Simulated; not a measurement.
# I on Ta(110): change of the work function, part 2 of 3

Wanted: Δφ(θ) for I/Ta(110), starting from the hollow site.

Plane-wave DFT, PBE, built-in PAW.

So far, work function, upper face (eV): step 2 (the clean slab) 4.77.

## (3) Adsorbate added, k-mesh 6×6×1, coverage 0.25 ML

System of this step: Ta16I (I/Ta(110)). The cell holds 17 atoms: 16 Ta and 1 I. Cell: a = 5.733 Å, b = 5.733 Å, c = 27.689 Å, α = 90.0°, β = 90.0°, γ = 70.5°. Vacuum lies along c.

The clean slab as it ended is repeated in the plane and the adsorbate is set on one face; the cell's size fixes the coverage, and the k-mesh shrinks with it to keep the sampling density about even. Adsorbate and upper layers relax, since the dipole depends on the height.

The input, input.yaml:

```yaml
crystal:
  lattice:
    - [4.6810468914, -3.31, 0.0]
    - [4.6810468914, 3.31, 0.0]
    - [0.0, 0.0, 27.6889772147]
  atoms:
    - { symbol: Ta, position: [0.0, 0.0, 0.3250390916] }
    - { symbol: Ta, position: [0.25, 0.25, 0.4095681599] }
    - { symbol: Ta, position: [0.0, 0.0, 0.4941838408] }
    - { symbol: Ta, position: [0.25, 0.25, 0.5754202096] }
    - { symbol: Ta, position: [0.0, 0.5, 0.3250390916] }
    - { symbol: Ta, position: [0.25, 0.75, 0.4095681599] }
    - { symbol: Ta, position: [0.0, 0.5, 0.4941838408] }
    - { symbol: Ta, position: [0.25, 0.75, 0.5754202096] }
    - { symbol: Ta, position: [0.5, 0.0, 0.3250390916] }
    - { symbol: Ta, position: [0.75, 0.25, 0.4095681599] }
    - { symbol: Ta, position: [0.5, 0.0, 0.4941838408] }
    - { symbol: Ta, position: [0.75, 0.25, 0.5754202096] }
    - { symbol: Ta, position: [0.5, 0.5, 0.3250390916] }
    - { symbol: Ta, position: [0.75, 0.75, 0.4095681599] }
    - { symbol: Ta, position: [0.5, 0.5, 0.4941838408] }
    - { symbol: Ta, position: [0.75, 0.75, 0.5754202096] }
    - { symbol: I, position: [0.42, 0.42, 0.6749609084] }
kpoints:
  mp_grid: { grid: [6, 6, 1] }
hamiltonian:
  xc: pbe
scf:
  occupations: { method: fermi_dirac, width: 0.1 }
  convergence: { dr2_threshold: 1.0e-08 }
efield:
  axis: 3
  dipole_correction: true
  ramp_position: 0.97
  ramp_width: 0.06
relax:
  f_tol: 0.02
  max_steps: 60
  constraints: [{ sites: [0, 1, 4, 5, 8, 9, 12, 13] }]
output:
  dos: { projected: true, e_range: [-8, 4] }
  write_potential: true
  write_density: true
  volumetric_format: npy
  elf: true
```

Run with:

```
> dft run input.yaml --threads 4 --pin off --max-ram 6144MiB --backend cpu --events-out ev --progress --plain --runs-dir out
```

Numbers of over 12 decimals in the logs are rounded to 6 here.

Output:

```text
[...]
Crystal: 17 atoms, lattice volume = 858.041 Å³
Basis set: ecut = 420 eV, 16793 PW (Γ), exchange–correlation on 80×80×384 points (8 copies of the dense FFT grid, shifted against one another)
Bands: 135, of which v1, the nominal top of the filled ones, is band 113 counted from 1 (112 counted from 0)
Symmetry: 2 space group operations
[...]
k-points: 13 of 36 (time reversal used)
[...]
SCF iter   1: F=—  HF=-166422.276455 eV  |F-HF|=—  |Δ(HF+E_count)|=         —  Δρ=8.61e-3  dr2=2.03e1  ethr=1.77e-3  p=0.069 e·Å  D=1.45e-2 V/Å  ΔV_dip=-0.40 eV  dr2_dipole=5.07e0  V_vac-E_F(+/−)=4.49/4.89 eV  ⟨swp⟩=10.1  Hψ=8773  notcnv=0  defer=1
[...]
SCF iter  10: F=-166421.851343 eV  HF=-166421.851343 eV  |F-HF|=1.21e-8  |Δ(HF+E_count)|=   4.23e-8  Δρ=3.60e-7  dr2=1.18e-9  ethr=4.44e-12  p=0.037 e·Å  D=7.74e-3 V/Å  ΔV_dip=-0.21 eV  dr2_dipole=2.21e-11  V_vac-E_F(+/−)=4.57/4.79 eV  ⟨swp⟩=15.0  Hψ=13178  notcnv=0
SCF 1 converged in 10 iterations: F = -166421.851343 eV  dr2 = 1.18e-9
[...]
relax step   1: F+E_penalty+E_count = -166421.85134269 eV  Δ(F+E_penalty+E_count) = +0.000e0 eV  max|allowed force component| = 1.467e0 eV/Å  Δτ_max = 0.0000 Å  (10 SCF iters, accepted)
[...]
SCF iter   1: F=—  HF=-166422.429134 eV  |F-HF|=—  |Δ(HF+E_count)|=         —  Δρ=6.93e-3  dr2=1.55e0  ethr=5.79e-4  p=0.037 e·Å  D=7.74e-3 V/Å  ΔV_dip=-0.21 eV  dr2_dipole=2.04e-2  V_vac-E_F(+/−)=4.57/4.78 eV  ⟨swp⟩=1.9  Hψ=5874  notcnv=0  defer=10
[...]
eigensolver tolerance schedule calibrated: the retry pair's looser diagonalisation under-reported the residual by θ = 0.16 (0.22/decade); ethr = c·dr2/N_el runs at the constant in force after the calibration composes with the one it found (an armed cap, an earlier calibration), c = 2.1e-2
[...]
SCF iter   2: F=—  HF=-166422.289051 eV  |F-HF|=—  |Δ(HF+E_count)|=   1.40e-1  Δρ=4.10e-3  dr2=3.43e-1  ethr=1.47e-4  p=0.116 e·Å  D=2.45e-2 V/Å  ΔV_dip=-0.68 eV  dr2_dipole=7.35e-3  V_vac-E_F(+/−)=4.11/4.79 eV  ⟨swp⟩=4.3  Hψ=4082  notcnv=0  defer=10
[...]
SCF iter  10: F=-166422.226194 eV  HF=-166422.226194 eV  |F-HF|=5.79e-9  |Δ(HF+E_count)|=   1.82e-8  Δρ=2.87e-7  dr2=1.04e-9  ethr=1.00e-12  p=0.102 e·Å  D=2.14e-2 V/Å  ΔV_dip=-0.59 eV  dr2_dipole=5.28e-11  V_vac-E_F(+/−)=4.20/4.79 eV  ⟨swp⟩=14.1  Hψ=13088  notcnv=0
SCF 2 converged in 10 iterations: F = -166422.226194 eV  dr2 = 1.04e-9
relax step   2: F+E_penalty+E_count = -166422.22619449 eV  Δ(F+E_penalty+E_count) = -3.749e-1 eV  max|allowed force component| = 1.036e0 eV/Å  Δτ_max = 0.1948 Å  (10 SCF iters, accepted)
[...]
SCF iter   9: F=-166422.406665 eV  HF=-166422.406665 eV  |F-HF|=4.42e-9  |Δ(HF+E_count)|=   4.31e-8  Δρ=3.45e-7  dr2=1.70e-9  ethr=3.13e-12  p=0.145 e·Å  D=3.05e-2 V/Å  ΔV_dip=-0.85 eV  dr2_dipole=8.51e-11  V_vac-E_F(+/−)=3.95/4.79 eV  ⟨swp⟩=14.6  Hψ=13420  notcnv=0
SCF 3 converged in 9 iterations: F = -166422.406665 eV  dr2 = 1.70e-9
[...]
relax step   3: F+E_penalty+E_count = -166422.40666526 eV  Δ(F+E_penalty+E_count) = -1.805e-1 eV  max|allowed force component| = 2.670e-1 eV/Å  Δτ_max = 0.1949 Å  (9 SCF iters, accepted)
[...]
relax step   4: F+E_penalty+E_count = -166422.45934956 eV  Δ(F+E_penalty+E_count) = -5.268e-2 eV  max|allowed force component| = 1.536e-1 eV/Å  Δτ_max = 0.1949 Å  (10 SCF iters, accepted)
[...]
relax step   5: F+E_penalty+E_count = -166422.48521366 eV  Δ(F+E_penalty+E_count) = -2.586e-2 eV  max|allowed force component| = 1.188e-1 eV/Å  Δτ_max = 0.1922 Å  (9 SCF iters, accepted)
[...]
relax step   6: F+E_penalty+E_count = -166422.50005479 eV  Δ(F+E_penalty+E_count) = -1.484e-2 eV  max|allowed force component| = 4.547e-2 eV/Å  Δτ_max = 0.2000 Å  (9 SCF iters, accepted)
[...]
relax step   7: F+E_penalty+E_count = -166422.50142385 eV  Δ(F+E_penalty+E_count) = -1.369e-3 eV  max|allowed force component| = 3.088e-2 eV/Å  Δτ_max = 0.0582 Å  (8 SCF iters, accepted)
SCF iter   1: F=—  HF=-166422.501776 eV  |F-HF|=—  |Δ(HF+E_count)|=         —  Δρ=2.29e-4  dr2=8.10e-4  ethr=4.20e-6  p=0.163 e·Å  D=3.43e-2 V/Å  ΔV_dip=-0.95 eV  dr2_dipole=8.93e-5  V_vac-E_F(+/−)=3.85/4.80 eV  ⟨swp⟩=2.8  Hψ=3176  notcnv=0  defer=5
[...]
SCF iter   7: F=-166422.501687 eV  HF=-166422.501687 eV  |F-HF|=5.33e-9  |Δ(HF+E_count)|=   2.03e-8  Δρ=2.91e-7  dr2=1.26e-9  ethr=4.44e-12  p=0.163 e·Å  D=3.45e-2 V/Å  ΔV_dip=-0.95 eV  dr2_dipole=9.35e-11  V_vac-E_F(+/−)=3.85/4.80 eV  ⟨swp⟩=12.7  Hψ=13144  notcnv=0
SCF 8 converged in 7 iterations: F = -166422.501687 eV  dr2 = 1.26e-9
relax step   8: F+E_penalty+E_count = -166422.50168683 eV  Δ(F+E_penalty+E_count) = -2.630e-4 eV  max|allowed force component| = 3.238e-3 eV/Å  Δτ_max = 0.0164 Å  (7 SCF iters, accepted)
NSCF: frozen V_eff on 13 k-points
[...]
SCF converged after 7 iterations
Free energy (F): -166422.501687 eV
[...]
Internal energy: -166421.799637 eV  (E = F + TS)
E sigma→0 (E₀):  -166422.150662 eV
Entropy (-TS):   -0.702050 eV (-41.297 meV/atom)
Fermi energy:    4.094360 eV
Dipole field:    D = 0.034459 V/Å  (p = 0.163400 e·Å, saw-weighted, corrected)
Work function:   Φ+ = 3.8480 eV   Φ− = 4.8021 eV
[...]
--- Forces (eV/Å), atoms counted from 1 ---
  atom   1  Ta     0.00022487    -0.00000000     0.36036385
  atom   2  Ta    -0.00753360    -0.00000000    -0.32989492
  atom   3  Ta     0.00025203     0.00000000    -0.00233832
  atom   4  Ta     0.00075256     0.00000000     0.00029875
  atom   5  Ta     0.00016244    -0.00012255     0.37831358
  atom   6  Ta    -0.00101908    -0.07914651    -0.44465189
  atom   7  Ta     0.00009341    -0.00002235     0.00290543
  atom   8  Ta     0.00029490    -0.00158297    -0.00052288
  atom   9  Ta     0.00016244     0.00012255     0.37831358
  atom  10  Ta    -0.00101908     0.07914651    -0.44465189
  atom  11  Ta     0.00009341     0.00002235     0.00290543
  atom  12  Ta     0.00029490     0.00158297    -0.00052288
  atom  13  Ta     0.00006006    -0.00000000     0.43233394
  atom  14  Ta     0.00539064     0.00000000    -0.33014093
  atom  15  Ta     0.00000823    -0.00000000    -0.00323800
  atom  16  Ta     0.00002781    -0.00000000     0.00044098
  atom  17  I      0.00176110    -0.00000000     0.00009708
  max |Σ_I F_I| component: 1.09e-5 eV/Å
--- Band table (eV; the first three rows and the last of 13) ---
  k-point 0: bands = [... 109 lower, 4.2810, 4.3031, 4.4922, 4.5310, 4.6199, 5.1388, 5.1763, 5.2416, ... 18 higher]
  k-point 1: bands = [... 109 lower, 4.0690, 4.1392, 4.3191, 4.4146, 4.6717, 4.7680, 4.8780, 4.9184, ... 18 higher]
  k-point 2: bands = [... 109 lower, 3.7970, 3.8504, 3.9092, 4.0177, 4.0384, 4.1055, 4.2224, 4.2684, ... 18 higher]
  k-point 12: bands = [... 109 lower, 3.9324, 4.1975, 4.2156, 4.2480, 4.2494, 4.4198, 4.4321, 4.4763, ... 18 higher]
--- Relaxed structure (8 steps of the walk, 8 accepted, 0 SCFs on fresh bases) ---
  F+E_penalty+E_count = -166422.50168683 eV   max|allowed force component| = 3.238e-3 eV/Å
  atoms:
    - { symbol: Ta, position: [0.0, 0.0, 0.3250390916] }
    - { symbol: Ta, position: [0.25, 0.25, 0.409568] }
    - { symbol: Ta, position: [-7.173367636286532e-5, -7.173367636286529e-5, 0.491983] }
    - { symbol: Ta, position: [0.250306, 0.250306, 0.575758] }
    - { symbol: Ta, position: [-5.551115123125783e-17, 0.5, 0.3250390916] }
    - { symbol: Ta, position: [0.25, 0.75, 0.409568] }
    - { symbol: Ta, position: [-7.361477627437774e-5, 0.499935, 0.494156] }
    - { symbol: Ta, position: [0.226576, 0.773223, 0.577254] }
    - { symbol: Ta, position: [0.5, -5.551115123125783e-17, 0.3250390916] }
    - { symbol: Ta, position: [0.75, 0.25, 0.409568] }
    - { symbol: Ta, position: [0.499935, -7.361477627437774e-5, 0.494156] }
    - { symbol: Ta, position: [0.773223, 0.226576, 0.577254] }
    - { symbol: Ta, position: [0.5, 0.5, 0.3250390916] }
    - { symbol: Ta, position: [0.75, 0.75, 0.409568] }
    - { symbol: Ta, position: [0.499927, 0.499927, 0.495639] }
    - { symbol: Ta, position: [0.749394, 0.749394, 0.575738] }
    - { symbol: I, position: [0.499310, 0.499310, 0.657069] }
```

It took 6.8 min on 4 threads of Arm Neoverse V1, shared host; peak memory 3.2 GiB; 26 min of CPU time.

The steps of the relaxation:

```
step  energy less that of the first step (eV)  largest force component (eV/Å)
   1                                   0.0000                          1.4673
   2                                  -0.3749                          1.0363
   3                                  -0.5553                          0.2670
   4                                  -0.6080                          0.1536
   5                                  -0.6339                          0.1188
   6                                  -0.6487                          0.0455
   7                                  -0.6501                          0.0309
   8                                  -0.6503                          0.0032
```

The run keeps the 2 symmetry operations that it works with, so distortions that break them were not tested.

The atoms that moved most (Å):

```csv
atom,dx,dy,dz,length
I17,0.743,0.000,-0.495,0.893
Ta12,-0.001,-0.154,0.051,0.163
Ta8,-0.001,0.154,0.051,0.163
Ta3,-0.001,0.000,-0.061,0.061
Ta15,-0.001,0.000,0.040,0.040
Ta16,-0.006,0.000,0.009,0.010
Ta4,0.003,0.000,0.009,0.010
```

Final coordinates:

```xyz
17
Lattice="4.6810 -3.3100 0.0000 4.6810 3.3100 0.0000 0.0000 0.0000 27.6890" Properties=species:S:1:pos:R:3
Ta    0.0000    0.0000    9.0000
Ta    2.3405    0.0000   11.3405
Ta   -0.0007    0.0000   13.6225
Ta    2.3434    0.0000   15.9422
Ta    2.3405    1.6550    9.0000
Ta    4.6810    1.6550   11.3405
Ta    2.3399    1.6550   13.6827
Ta    4.6801    1.8094   15.9836
Ta    2.3405   -1.6550    9.0000
Ta    4.6810   -1.6550   11.3405
Ta    2.3399   -1.6550   13.6827
Ta    4.6801   -1.8094   15.9836
Ta    4.6810    0.0000    9.0000
Ta    7.0216    0.0000   11.3405
Ta    4.6804    0.0000   13.7237
Ta    7.0159    0.0000   15.9416
I     4.6746    0.0000   18.1936
```

Numbers from this step:

* energy at zero smearing: -166422.1507 eV
* work function, upper face: 3.848 eV
* work function, lower face: 4.802 eV
* dipole along the normal: 0.1634 e·Å
* step between the vacuum levels: -0.9541 eV

Running mean over 2.341 Å of the planar mean; the ramp of the sawtooth is left out. The electron's electrostatic potential energy less the Fermi level by z:

z (Å), electron's electrostatic potential energy less the Fermi level (eV) and a bar from the least value:
```
        4        4.8 ##############################
        5        4.8 ##############################
        6        4.6 ##############################
        7        2.9 ##########################
        8       -5.2 ##########
        9      -10.1 #
       10      -10.0 #
       11      -10.0 #
       12      -10.0 #
       13      -10.0 #
       14      -10.1 #
       15      -10.6 
       16      -10.3 
       17       -6.2 ########
       18        0.3 #####################
       19        2.1 #########################
       20        3.3 ###########################
       21        3.8 ############################
       22        3.8 ############################
       23        3.8 ############################
       24        3.8 ############################
```

The density of states has structure finer than the step of the table below, so its rows give means over 0.5 eV, whole bins alone (the curve runs from -8 to 1.95 eV). Peaks (eV: height): -3.07: 23.5, -1.56: 45.0, -1.41: 45.8, -1.11: 39.0, -1.05: 41.8, -0.78: 37.1, -0.33: 32.8.

The density of states by energy, zero at the Fermi level; means over each step:

```csv
energy (eV),density of states (states/eV a cell)
-7.5,0.350
-7.0,0.908
-6.5,1.40
-6.0,2.75
-5.5,3.03
-5.0,6.38
-4.5,8.72
-4.0,9.69
-3.5,10.9
-3.0,18.4
-2.5,12.7
-2.0,8.37
-1.5,24.1
-1.0,27.4
-0.5,25.0
0.0,21.5
0.5,11.9
1.0,11.7
1.5,10.4
```

Projected DOS per atom over height of the atomic layer and energy from the Fermi level. Layers: Ta4 Ta4 Ta4 Ta4 I from below.

Ten even steps from '_' (0.00 states/eV) to '@' (3.75 states/eV), each cell a mean:
```
::....::__
........__
::....::__
::....::__
==--::--__
++------__
====--==__
==++====__
........__
........__
::::::::..
::::::....
..::......
......__::
______..@@
________++
________::
________..
__________
__________
__________
__________
```
Columns: height of the atomic layer (Å) from 9 to 18.2; rows upwards: energy from the Fermi level (eV) from -7.96 to 1.95.

ELF in the ca plane at fractional y = 0.499, with atoms of Ta and I within 0.2 Å of it. It is the smooth field of the valence electrons, not physical close to the nuclei.

Ten even steps from '0' (0.00) to '9' (0.79), each cell a mean:
```
58636645543875862555566420000000000000000000
86346544552478633544455321000000000000000000
43355434565333335544443333443210000000000000
44565433566533456544333578887531000000000000
43355434565333335554335888899853100000000000
86346544553478733554337776789974100000000000
48636644542775762565347643379985200000000000
27636655642862772565347633369985200000000000
78436544552588852564347754589974200000000000
64345434554356424554336877899963100000000000
33465434566433346554334688998742000000000000
34465434566433346544433456665321000000000000
64346434553356424544444322221100000000000000
88436544542688843554455420000000000000000000
17636655543852762565566521000000000000000000
```
Columns run along c (16.0 Å, from fractional 0.33 to 0.91 of the cell), rows up along a (5.7 Å). Atoms in or near the plane, at fractional coordinates: Ta at (0.49, 0.00), Ta at (0.50, 0.50), I at (0.66, 0.50).

Electrostatic potential energy in the ca plane at fractional y = 0.499, with atoms of Ta and I within 0.2 Å of it. With pseudopotentials it is smooth inside the atoms' cores, unlike the true potential.

Ten even steps from '0' (-51 eV) to '9' (8 eV), each cell a mean:
```
00489999997300058999999999999999999999999999
24789999998633478999999999999999999999999999
77899988999877789998899999999999999999999999
88999988999988899998899999999999999999999999
77899988999877789999899877789999999999999999
24689999998632468999998766668999999999999999
00489999997300048999998579967999999999999999
00479999997300037999997589966999999999999999
02589999998510258999998668767999999999999999
56899989999755679999999866678999999999999999
88999988999988899998899988899999999999999999
88999988999988899998899999999999999999999999
56899988998755689998999999999999999999999999
02589999997410258999999999999999999999999999
00479999997200048999999999999999999999999999
```
Columns run along c (16.0 Å, from fractional 0.33 to 0.91 of the cell; values clipped at the 3rd and 97th percentile), rows up along a (5.7 Å). Atoms in or near the plane, at fractional coordinates: Ta at (0.49, 0.00), Ta at (0.50, 0.50), I at (0.66, 0.50).

Valence density in the ca plane at fractional y = 0.499, with atoms of Ta and I within 0.2 Å of it. It is the smooth field of the valence electrons, not physical close to the nuclei.

Ten steps, logarithmic in the rise over the least value, from '0' (0 e/Å³) to '9' (16 e/Å³), each cell a mean:
```
76522211123577642221111000000000000000000000
65322222222456532222111000000000000000000000
32222222222233222222211000000000000000000000
22211222211222221222211111110000000000000000
33222222222233322122111233321000000000000000
65322222222456532111112356642100000000000000
76522211122577752111112479963100000000000000
77522211123677752111112489963100000000000000
76422221122467642111112368753100000000000000
44222222222344422111112234432100000000000000
22211222211222221222111122211000000000000000
22211222221222221222211111100000000000000000
44222222222344422222211000000000000000000000
76422222222567642222111000000000000000000000
67522211123677752211111000000000000000000000
```
Columns run along c (16.0 Å, from fractional 0.33 to 0.91 of the cell), rows up along a (5.7 Å). Atoms in or near the plane, at fractional coordinates: Ta at (0.49, 0.00), Ta at (0.50, 0.50), I at (0.66, 0.50).

The relaxation took 8 steps and lowered the energy by 0.65 eV; the largest force on the free atoms ends at 0.0032 eV/Å.

By hand: a sheet of dipoles makes a step −p/(ε₀A) in the electron's potential. With e/ε₀ = 180.95 V·Å, p = 0.1634 e·Å and A = 30.99 Å², that is −180.95 × (0.1634) / 30.99 = -0.954 eV, and the two vacuum levels of the run differ by -0.954 eV.

The covered face has 3.85 eV, -0.92 eV against the clean one; the bare back face has moved by -0.02 eV, a measure of how thin the slab is.

[end of part 2 of 3]

[Logs are printed without paths, hosts, clocks, repeated set-up lines and the standing remarks that a program may print on its own settings, such as how far it seeks lower states.]

[Hosts, paths, dates, database ids (printed as entryN), source tags and the programs' standing remarks are cut or masked in the printed files.]

[Maps of the electrostatic potential energy from the program leave out the sawtooth potential of an applied field or a dipole correction, so their vacuum need not be flat; planar profiles and work functions include it.]

[The density of states shown here was stored with 400 of the rows of the run's finer table, so its peaks can read low, often by over a quarter, or be missed, and its means over a window can be off by a tenth or more.]
